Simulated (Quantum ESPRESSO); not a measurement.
# Al(111): a series in the number of layers, part 4 of 7

What law, if any, do the results for Al(111) follow against the number of layers?

Quantum ESPRESSO 7.5; plane-wave DFT, PBE, GBRV ultrasoft pseudopotentials.

So far. Step 5 (Self-consistent run, 4 layers): The vacuum levels are read from the outermost 0.7 Å of the cell on either side. Step 5 (Self-consistent run, 4 layers): Inside the slab this potential holds the local part of the pseudopotentials, which can be repulsive at the nuclei; only its value in the vacuum has a meaning of its own.

## Step 6: Relaxation with pw.x, 5 layers

System of this step: Al(111), 5 layers. The cell holds 5 atoms: 5 Al. Its edges and angles: a = 2.856 Å, b = 2.856 Å, c = 25.288 Å, α = 90.0°, β = 90.0°, γ = 60.0°. It derives from Al. Vacuum lies along c.

m1.relax.in

```
&control
  prefix = 'm1.relax'
  outdir = './out'
  pseudo_dir = './pseudo'
  nstep = 40
  forc_conv_thr = 0.001
  calculation = 'relax'
/
&system
  ibrav = 0
  nat = 5
  ntyp = 1
  ecutwfc = 40
  ecutrho = 200
  occupations = 'smearing'
  smearing = 'mv'
  degauss = 0.02
/
&electrons
  conv_thr = 1e-08
  mixing_beta = 0.4
  electron_maxstep = 120
  mixing_mode = 'local-TF'
/
&ions
/
ATOMIC_SPECIES
  Al  26.9815  al_pbe_v1.uspp.F.UPF
CELL_PARAMETERS angstrom
  2.85639291368519 0.00000000000000 0.00000000000000
  1.42819645684260 2.47370882644123 0.00000000000000
  0.00000000000000 0.00000000000000 25.28765465247514
ATOMIC_POSITIONS crystal
  Al  0.666666666700 0.666666666700 0.315543586002
  Al  0.000000000000 0.000000000000 0.407771793001
  Al  0.333333333300 0.333333333300 0.500000000000 0 0 0
  Al  0.666666666700 0.666666666700 0.592228206999
  Al  0.000000000000 0.000000000000 0.684456413998
K_POINTS automatic
  12 12 1 0 0 0
```

Started as:

```bash
$ OMP_NUM_THREADS=1 mpirun -n 4 pw.x -nk 4 -in m1.relax.in > m1.relax.out
```

Output:

```text
[banner, memory and clock lines left out]
Program PWSCF v.7.5 starts
[...]
Message from routine setup:
[...]
number of electrons       =        15.00
     number of Kohn-Sham states=           12
     kinetic-energy cutoff     =      40.0000  Ry
     charge density cutoff     =     200.0000  Ry
[...]
number of k points=    19  Marzari-Vanderbilt smearing, width (Ry)=  0.0200
[...]
Dense  grid:    57395 G-vectors     FFT dimensions: (  27,  27, 216)
[...]
negative rho (up, down):  1.377E-04 0.000E+00
     Starting wfcs are   20 randomized atomic wfcs
[...]
negative rho (up, down):  2.567E-06 0.000E+00
[...]
estimated scf accuracy    <       0.36049695 Ry
[...]
negative rho (up, down):  5.961E-04 0.000E+00
[...]
estimated scf accuracy    <       0.22417069 Ry
[...]
estimated scf accuracy    <       0.01640935 Ry
[...]
negative rho (up, down):  9.368E-06 0.000E+00
[...]
estimated scf accuracy    <       0.01992436 Ry
[...]
estimated scf accuracy    <       0.00588751 Ry
[...]
estimated scf accuracy    <       0.00437321 Ry
[...]
negative rho (up, down):  6.208E-04 0.000E+00
[...]
estimated scf accuracy    <       0.00133166 Ry
[...]
negative rho (up, down):  6.104E-03 0.000E+00
[...]
estimated scf accuracy    <       0.00186924 Ry
[...]
negative rho (up, down):  8.485E-04 0.000E+00
[...]
estimated scf accuracy    <       0.00010895 Ry
[...]
negative rho (up, down):  2.827E-04 0.000E+00
[...]
estimated scf accuracy    <       0.00006095 Ry
[...]
negative rho (up, down):  1.636E-04 0.000E+00
[...]
estimated scf accuracy    <       0.00000122 Ry
[...]
negative rho (up, down):  1.581E-04 0.000E+00
[...]
estimated scf accuracy    <       0.00000077 Ry
[...]
negative rho (up, down):  1.584E-04 0.000E+00
[...]
estimated scf accuracy    <       0.00000011 Ry
[...]
negative rho (up, down):  1.598E-04 0.000E+00
[...]
estimated scf accuracy    <       0.00000001 Ry
[...]
negative rho (up, down):  1.598E-04 0.000E+00
[...]
the Fermi energy is     1.4938 ev
!    total energy              =     -33.48660999 Ry
     estimated scf accuracy    <          2.1E-09 Ry
     smearing contrib. (-TS)   =      -0.00033834 Ry
     internal energy E=F+TS    =     -33.48627164 Ry
[...]
one-electron contribution =    -246.27802509 Ry
     hartree contribution      =     127.09296834 Ry
     xc contribution           =     -21.30550097 Ry
     ewald contribution        =     107.00428607 Ry
     convergence has been achieved in  15 iterations
     negative rho (up, down):  1.598E-04 0.000E+00
[...]
Total force =     0.006462     Total SCF correction =     0.000077
[...]
negative rho (up, down):  1.597E-04 0.000E+00
[...]
negative rho (up, down):  1.599E-04 0.000E+00
[...]
estimated scf accuracy    <       0.00000527 Ry
[...]
negative rho (up, down):  1.608E-04 0.000E+00
[...]
estimated scf accuracy    <       0.00000245 Ry
[...]
negative rho (up, down):  1.607E-04 0.000E+00
[...]
estimated scf accuracy    <       0.00000009 Ry
[...]
negative rho (up, down):  1.609E-04 0.000E+00
[...]
estimated scf accuracy    <       0.00000002 Ry
[...]
negative rho (up, down):  1.597E-04 0.000E+00
[...]
the Fermi energy is     1.4950 ev
!    total energy              =     -33.48664884 Ry
     estimated scf accuracy    <          8.9E-09 Ry
     smearing contrib. (-TS)   =      -0.00032432 Ry
     internal energy E=F+TS    =     -33.48632452 Ry
[...]
one-electron contribution =    -246.20728532 Ry
     hartree contribution      =     127.05791343 Ry
     xc contribution           =     -21.30466445 Ry
     ewald contribution        =     106.96771182 Ry
     convergence has been achieved in   5 iterations
     negative rho (up, down):  1.597E-04 0.000E+00
[...]
Total force =     0.005580     Total SCF correction =     0.000141
[...]
WARNING: bfgs curvature condition failed, Theta= 0.927
[...]
negative rho (up, down):  1.596E-04 0.000E+00
[...]
negative rho (up, down):  1.598E-04 0.000E+00
[...]
estimated scf accuracy    <       0.00000429 Ry
[...]
negative rho (up, down):  1.609E-04 0.000E+00
[...]
estimated scf accuracy    <       0.00000199 Ry
[...]
negative rho (up, down):  1.607E-04 0.000E+00
[...]
estimated scf accuracy    <       0.00000006 Ry
[...]
negative rho (up, down):  1.608E-04 0.000E+00
[...]
estimated scf accuracy    <       0.00000001 Ry
[...]
negative rho (up, down):  1.607E-04 0.000E+00
[...]
estimated scf accuracy    <          3.5E-09 Ry
[...]
negative rho (up, down):  1.605E-04 0.000E+00
[...]
estimated scf accuracy    <          8.3E-10 Ry
[...]
negative rho (up, down):  1.601E-04 0.000E+00
[...]
estimated scf accuracy    <          5.8E-10 Ry
[...]
negative rho (up, down):  1.600E-04 0.000E+00
[...]
estimated scf accuracy    <          2.3E-10 Ry
[...]
negative rho (up, down):  1.596E-04 0.000E+00
[...]
the Fermi energy is     1.4958 ev
!    total energy              =     -33.48668412 Ry
     estimated scf accuracy    <          6.3E-11 Ry
     smearing contrib. (-TS)   =      -0.00030926 Ry
     internal energy E=F+TS    =     -33.48637486 Ry
[...]
one-electron contribution =    -246.12454813 Ry
     hartree contribution      =     127.01655175 Ry
     xc contribution           =     -21.30375951 Ry
     ewald contribution        =     106.92538103 Ry
     convergence has been achieved in   9 iterations
     negative rho (up, down):  1.596E-04 0.000E+00
[...]
Total force =     0.004646     Total SCF correction =     0.000009
[...]
negative rho (up, down):  1.595E-04 0.000E+00
[...]
negative rho (up, down):  1.590E-04 0.000E+00
[...]
estimated scf accuracy    <       0.00001492 Ry
[...]
negative rho (up, down):  1.590E-04 0.000E+00
[...]
estimated scf accuracy    <       0.00000681 Ry
[...]
negative rho (up, down):  1.591E-04 0.000E+00
[...]
estimated scf accuracy    <       0.00000022 Ry
[...]
negative rho (up, down):  1.594E-04 0.000E+00
[...]
estimated scf accuracy    <       0.00000003 Ry
[...]
negative rho (up, down):  1.593E-04 0.000E+00
[...]
estimated scf accuracy    <       0.00000003 Ry
[...]
negative rho (up, down):  1.593E-04 0.000E+00
[...]
estimated scf accuracy    <          8.0E-10 Ry
[...]
negative rho (up, down):  1.594E-04 0.000E+00
[...]
estimated scf accuracy    <          7.8E-10 Ry
[...]
negative rho (up, down):  1.594E-04 0.000E+00
[...]
estimated scf accuracy    <          3.6E-10 Ry
[...]
negative rho (up, down):  1.595E-04 0.000E+00
[...]
the Fermi energy is     1.4970 ev
!    total energy              =     -33.48672407 Ry
     estimated scf accuracy    <          6.5E-11 Ry
     smearing contrib. (-TS)   =      -0.00028715 Ry
     internal energy E=F+TS    =     -33.48643692 Ry
[...]
one-electron contribution =    -245.99380125 Ry
     hartree contribution      =     126.95172378 Ry
     xc contribution           =     -21.30241294 Ry
     ewald contribution        =     106.85805349 Ry
     convergence has been achieved in   9 iterations
     negative rho (up, down):  1.595E-04 0.000E+00
[...]
Total force =     0.003372     Total SCF correction =     0.000012
[...]
negative rho (up, down):  1.593E-04 0.000E+00
[...]
negative rho (up, down):  1.576E-04 0.000E+00
[...]
estimated scf accuracy    <       0.00001983 Ry
[...]
negative rho (up, down):  1.574E-04 0.000E+00
[...]
estimated scf accuracy    <       0.00001233 Ry
[...]
negative rho (up, down):  1.581E-04 0.000E+00
[...]
estimated scf accuracy    <       0.00000044 Ry
[...]
negative rho (up, down):  1.598E-04 0.000E+00
[...]
estimated scf accuracy    <       0.00000029 Ry
[...]
negative rho (up, down):  1.595E-04 0.000E+00
[...]
estimated scf accuracy    <       0.00000009 Ry
[...]
negative rho (up, down):  1.597E-04 0.000E+00
[...]
estimated scf accuracy    <       0.00000001 Ry
[...]
negative rho (up, down):  1.599E-04 0.000E+00
[...]
estimated scf accuracy    <          9.8E-09 Ry
[...]
negative rho (up, down):  1.598E-04 0.000E+00
[...]
estimated scf accuracy    <          1.4E-09 Ry
[...]
negative rho (up, down):  1.595E-04 0.000E+00
[...]
estimated scf accuracy    <          5.3E-10 Ry
[...]
negative rho (up, down):  1.592E-04 0.000E+00
[...]
the Fermi energy is     1.4988 ev
!    total energy              =     -33.48675954 Ry
     estimated scf accuracy    <          1.2E-11 Ry
     smearing contrib. (-TS)   =      -0.00025495 Ry
     internal energy E=F+TS    =     -33.48650459 Ry
[...]
one-electron contribution =    -245.78342965 Ry
     hartree contribution      =     126.84722540 Ry
     xc contribution           =     -21.30041561 Ry
     ewald contribution        =     106.75011528 Ry
     convergence has been achieved in  10 iterations
     negative rho (up, down):  1.592E-04 0.000E+00
[...]
Total force =     0.001834     Total SCF correction =     0.000003
[...]
negative rho (up, down):  1.590E-04 0.000E+00
[...]
negative rho (up, down):  1.584E-04 0.000E+00
[...]
estimated scf accuracy    <       0.00001834 Ry
[...]
negative rho (up, down):  1.586E-04 0.000E+00
[...]
estimated scf accuracy    <       0.00000880 Ry
[...]
negative rho (up, down):  1.587E-04 0.000E+00
[...]
estimated scf accuracy    <       0.00000032 Ry
[...]
negative rho (up, down):  1.594E-04 0.000E+00
[...]
estimated scf accuracy    <       0.00000003 Ry
[...]
negative rho (up, down):  1.592E-04 0.000E+00
[...]
estimated scf accuracy    <       0.00000005 Ry
[...]
negative rho (up, down):  1.593E-04 0.000E+00
[...]
estimated scf accuracy    <          5.3E-10 Ry
[...]
negative rho (up, down):  1.593E-04 0.000E+00
[...]
estimated scf accuracy    <          1.2E-10 Ry
[...]
negative rho (up, down):  1.592E-04 0.000E+00
[...]
estimated scf accuracy    <          1.2E-10 Ry
[...]
negative rho (up, down):  1.589E-04 0.000E+00
[...]
the Fermi energy is     1.5003 ev
!    total energy              =     -33.48677180 Ry
     estimated scf accuracy    <          1.4E-11 Ry
     smearing contrib. (-TS)   =      -0.00022510 Ry
     internal energy E=F+TS    =     -33.48654670 Ry
[...]
one-electron contribution =    -245.55249571 Ry
     hartree contribution      =     126.73237789 Ry
     xc contribution           =     -21.29846796 Ry
     ewald contribution        =     106.63203908 Ry
     convergence has been achieved in   9 iterations
     negative rho (up, down):  1.589E-04 0.000E+00
[...]
Total force =     0.001502     Total SCF correction =     0.000005
[...]
```

The job ended after 57 s (4 MPI ranks of Arm Neoverse V1, shared host; peak memory 0.37 GiB).

The steps of the relaxation:

| step | energy less that of the first step (eV) | largest force (eV/Å) |
| --- | --- | --- |
| 1 | 0.0000 | 0.0880 |
| 2 | -0.0005 | 0.0784 |
| 3 | -0.0010 | 0.0682 |
| 4 | -0.0016 | 0.0537 |
| 5 | -0.0020 | 0.0333 |
| 6 | -0.0022 | 0.0225 |

The atoms that moved most (Å):

| atom | dx | dy | dz | length |
| --- | --- | --- | --- | --- |
| Al1 | 0.000 | 0.000 | -0.016 | 0.016 |
| Al5 | 0.000 | 0.000 | 0.016 | 0.016 |
| Al4 | 0.000 | 0.000 | -0.011 | 0.011 |
| Al2 | 0.000 | 0.000 | 0.011 | 0.011 |

 On the free atoms the largest force ends at 0.022 eV/Å.

This step gave:

| Item | Value |
| --- | --- |
| free energy | -455.6107 eV |
| Fermi energy | 1.500 eV |

## Step 7: SCF with pw.x, 5 layers

m1.esm.in

```
&control
  prefix = 'm1.esm'
  outdir = './out'
  pseudo_dir = './pseudo'
  calculation = 'scf'
  tprnfor = .true.
/
&system
  ibrav = 0
  nat = 5
  ntyp = 1
  ecutwfc = 40
  ecutrho = 200
  occupations = 'smearing'
  smearing = 'mv'
  degauss = 0.02
  assume_isolated = 'esm'
  esm_bc = 'bc1'
/
&electrons
  conv_thr = 1e-08
  mixing_beta = 0.25
  electron_maxstep = 160
  mixing_mode = 'local-TF'
  mixing_ndim = 12
/
ATOMIC_SPECIES
  Al  26.9815  al_pbe_v1.uspp.F.UPF
CELL_PARAMETERS angstrom
  2.85639291368519 0.00000000000000 0.00000000000000
  1.42819645684260 2.47370882644123 0.00000000000000
  0.00000000000000 0.00000000000000 25.28765465247514
ATOMIC_POSITIONS crystal
  Al  0.666666666700 0.666666666700 -0.185076019300
  Al  0.000000000000 0.000000000000 -0.091802148200
  Al  0.333333333300 0.333333333300 0.000000000000
  Al  0.666666666700 0.666666666700 0.091802148200
  Al  0.000000000000 0.000000000000 0.185076019300
K_POINTS automatic
  12 12 1 0 0 0
```

Started as:

```bash
$ OMP_NUM_THREADS=1 mpirun -n 4 pw.x -nk 4 -in m1.esm.in > m1.esm.out
```

Output:

```text
[banner, memory and clock lines left out]
Program PWSCF v.7.5 starts
[...]
Message from routine setup:
[...]
number of electrons       =        15.00
     number of Kohn-Sham states=           12
     kinetic-energy cutoff     =      40.0000  Ry
     charge density cutoff     =     200.0000  Ry
[...]
number of k points=    19  Marzari-Vanderbilt smearing, width (Ry)=  0.0200
[...]
Dense  grid:    57395 G-vectors     FFT dimensions: (  27,  27, 216)
[...]
negative rho (up, down):  1.368E-04 0.000E+00
     Starting wfcs are   20 randomized atomic wfcs
[...]
negative rho (up, down):  1.743E-05 0.000E+00
[...]
estimated scf accuracy    <       0.21880475 Ry
[...]
negative rho (up, down):  5.619E-04 0.000E+00
[...]
estimated scf accuracy    <       0.24188921 Ry
[...]
negative rho (up, down):  2.610E-05 0.000E+00
[...]
estimated scf accuracy    <       0.32445696 Ry
[...]
estimated scf accuracy    <       0.01394049 Ry
[...]
estimated scf accuracy    <       0.01822132 Ry
[...]
estimated scf accuracy    <       0.03283475 Ry
[...]
estimated scf accuracy    <       0.02569222 Ry
[...]
negative rho (up, down):  9.431E-05 0.000E+00
[...]
estimated scf accuracy    <       0.01668988 Ry
[...]
negative rho (up, down):  1.949E-03 0.000E+00
[...]
estimated scf accuracy    <       0.00607911 Ry
[...]
negative rho (up, down):  4.071E-03 0.000E+00
[...]
estimated scf accuracy    <       0.00174218 Ry
[...]
negative rho (up, down):  3.061E-03 0.000E+00
[...]
estimated scf accuracy    <       0.00161056 Ry
[...]
negative rho (up, down):  3.080E-04 0.000E+00
[...]
estimated scf accuracy    <       0.00097810 Ry
[...]
negative rho (up, down):  1.838E-04 0.000E+00
[...]
estimated scf accuracy    <       0.00003437 Ry
[...]
negative rho (up, down):  1.837E-04 0.000E+00
[...]
estimated scf accuracy    <       0.00009811 Ry
[...]
negative rho (up, down):  1.814E-04 0.000E+00
[...]
estimated scf accuracy    <       0.00010611 Ry
[...]
negative rho (up, down):  1.503E-04 0.000E+00
[...]
estimated scf accuracy    <       0.00009431 Ry
[...]
negative rho (up, down):  1.587E-04 0.000E+00
[...]
estimated scf accuracy    <       0.00017159 Ry
[...]
negative rho (up, down):  1.536E-04 0.000E+00
[...]
estimated scf accuracy    <       0.00005414 Ry
[...]
negative rho (up, down):  1.576E-04 0.000E+00
[...]
estimated scf accuracy    <       0.00001234 Ry
[...]
negative rho (up, down):  1.559E-04 0.000E+00
[...]
estimated scf accuracy    <       0.00000046 Ry
[...]
negative rho (up, down):  1.599E-04 0.000E+00
[...]
estimated scf accuracy    <       0.00000263 Ry
[...]
negative rho (up, down):  1.588E-04 0.000E+00
[...]
estimated scf accuracy    <       0.00000475 Ry
[...]
negative rho (up, down):  1.606E-04 0.000E+00
[...]
estimated scf accuracy    <       0.00000609 Ry
[...]
negative rho (up, down):  1.574E-04 0.000E+00
[...]
estimated scf accuracy    <       0.00000657 Ry
[...]
negative rho (up, down):  1.467E-04 0.000E+00
[...]
estimated scf accuracy    <       0.00000515 Ry
[...]
negative rho (up, down):  1.542E-04 0.000E+00
[...]
estimated scf accuracy    <       0.00000359 Ry
[...]
negative rho (up, down):  1.584E-04 0.000E+00
[...]
estimated scf accuracy    <       0.00000138 Ry
[...]
negative rho (up, down):  1.586E-04 0.000E+00
[...]
estimated scf accuracy    <       0.00000045 Ry
[...]
negative rho (up, down):  1.585E-04 0.000E+00
[...]
estimated scf accuracy    <       0.00000041 Ry
[...]
negative rho (up, down):  1.597E-04 0.000E+00
[...]
estimated scf accuracy    <       0.00000044 Ry
[...]
negative rho (up, down):  1.602E-04 0.000E+00
[...]
estimated scf accuracy    <       0.00000003 Ry
[...]
negative rho (up, down):  1.600E-04 0.000E+00
[...]
estimated scf accuracy    <       0.00000008 Ry
[...]
negative rho (up, down):  1.600E-04 0.000E+00
[...]
estimated scf accuracy    <       0.00000006 Ry
[...]
negative rho (up, down):  1.590E-04 0.000E+00
[...]
estimated scf accuracy    <       0.00000006 Ry
[...]
negative rho (up, down):  1.594E-04 0.000E+00
[...]
estimated scf accuracy    <       0.00000003 Ry
[...]
negative rho (up, down):  1.594E-04 0.000E+00
[...]
estimated scf accuracy    <       0.00000004 Ry
[...]
negative rho (up, down):  1.588E-04 0.000E+00
[...]
estimated scf accuracy    <       0.00000006 Ry
[...]
negative rho (up, down):  1.593E-04 0.000E+00
[...]
estimated scf accuracy    <       0.00000011 Ry
[...]
negative rho (up, down):  1.590E-04 0.000E+00
[...]
estimated scf accuracy    <       0.00000009 Ry
[...]
negative rho (up, down):  1.587E-04 0.000E+00
[...]
estimated scf accuracy    <       0.00000007 Ry
[...]
negative rho (up, down):  1.586E-04 0.000E+00
[...]
estimated scf accuracy    <       0.00000006 Ry
[...]
negative rho (up, down):  1.590E-04 0.000E+00
[...]
estimated scf accuracy    <       0.00000008 Ry
[...]
negative rho (up, down):  1.589E-04 0.000E+00
[...]
the Fermi energy is    -4.1013 ev
!    total energy              =     -33.48677170 Ry
     estimated scf accuracy    <          8.5E-09 Ry
     smearing contrib. (-TS)   =      -0.00022517 Ry
     internal energy E=F+TS    =     -33.48654653 Ry
[...]
one-electron contribution =     835.90628271 Ry
     hartree contribution      =    -417.08381682 Ry
     xc contribution           =     -21.29847812 Ry
     ewald contribution        =    -431.01053430 Ry
     convergence has been achieved in  43 iterations
     negative rho (up, down):  1.589E-04 0.000E+00
[...]
Total force =     0.001503     Total SCF correction =     0.000131
[...]
```

The job ended after 51 s (4 MPI ranks; peak memory 0.37 GiB; 3.4 min of CPU time).

This step gave:

| Property | Result |
| --- | --- |
| Fermi energy | -4.101 eV |
| vacuum line at the lower end of the cell, over the Fermi level | 4.101 eV |
| vacuum line at the upper end of the cell, over the Fermi level | 4.101 eV |

Inside the slab this potential holds the local part of the pseudopotentials, which can be repulsive at the nuclei; only its value in the vacuum has a meaning of its own.

[end of part 4 of 7]

[Logs are printed without paths, hosts, clocks, repeated set-up lines and the standing remarks that a program may print on its own settings, such as how far it seeks lower states.]

[Hosts, paths, dates, database ids (printed as entryN), source tags and the programs' standing remarks are cut or masked in the printed files.]

[Maps of the electrostatic potential energy from the unnamed code leave out the sawtooth potential of an applied field or a dipole correction, so their vacuum need not be flat; planar profiles and work functions include it.]
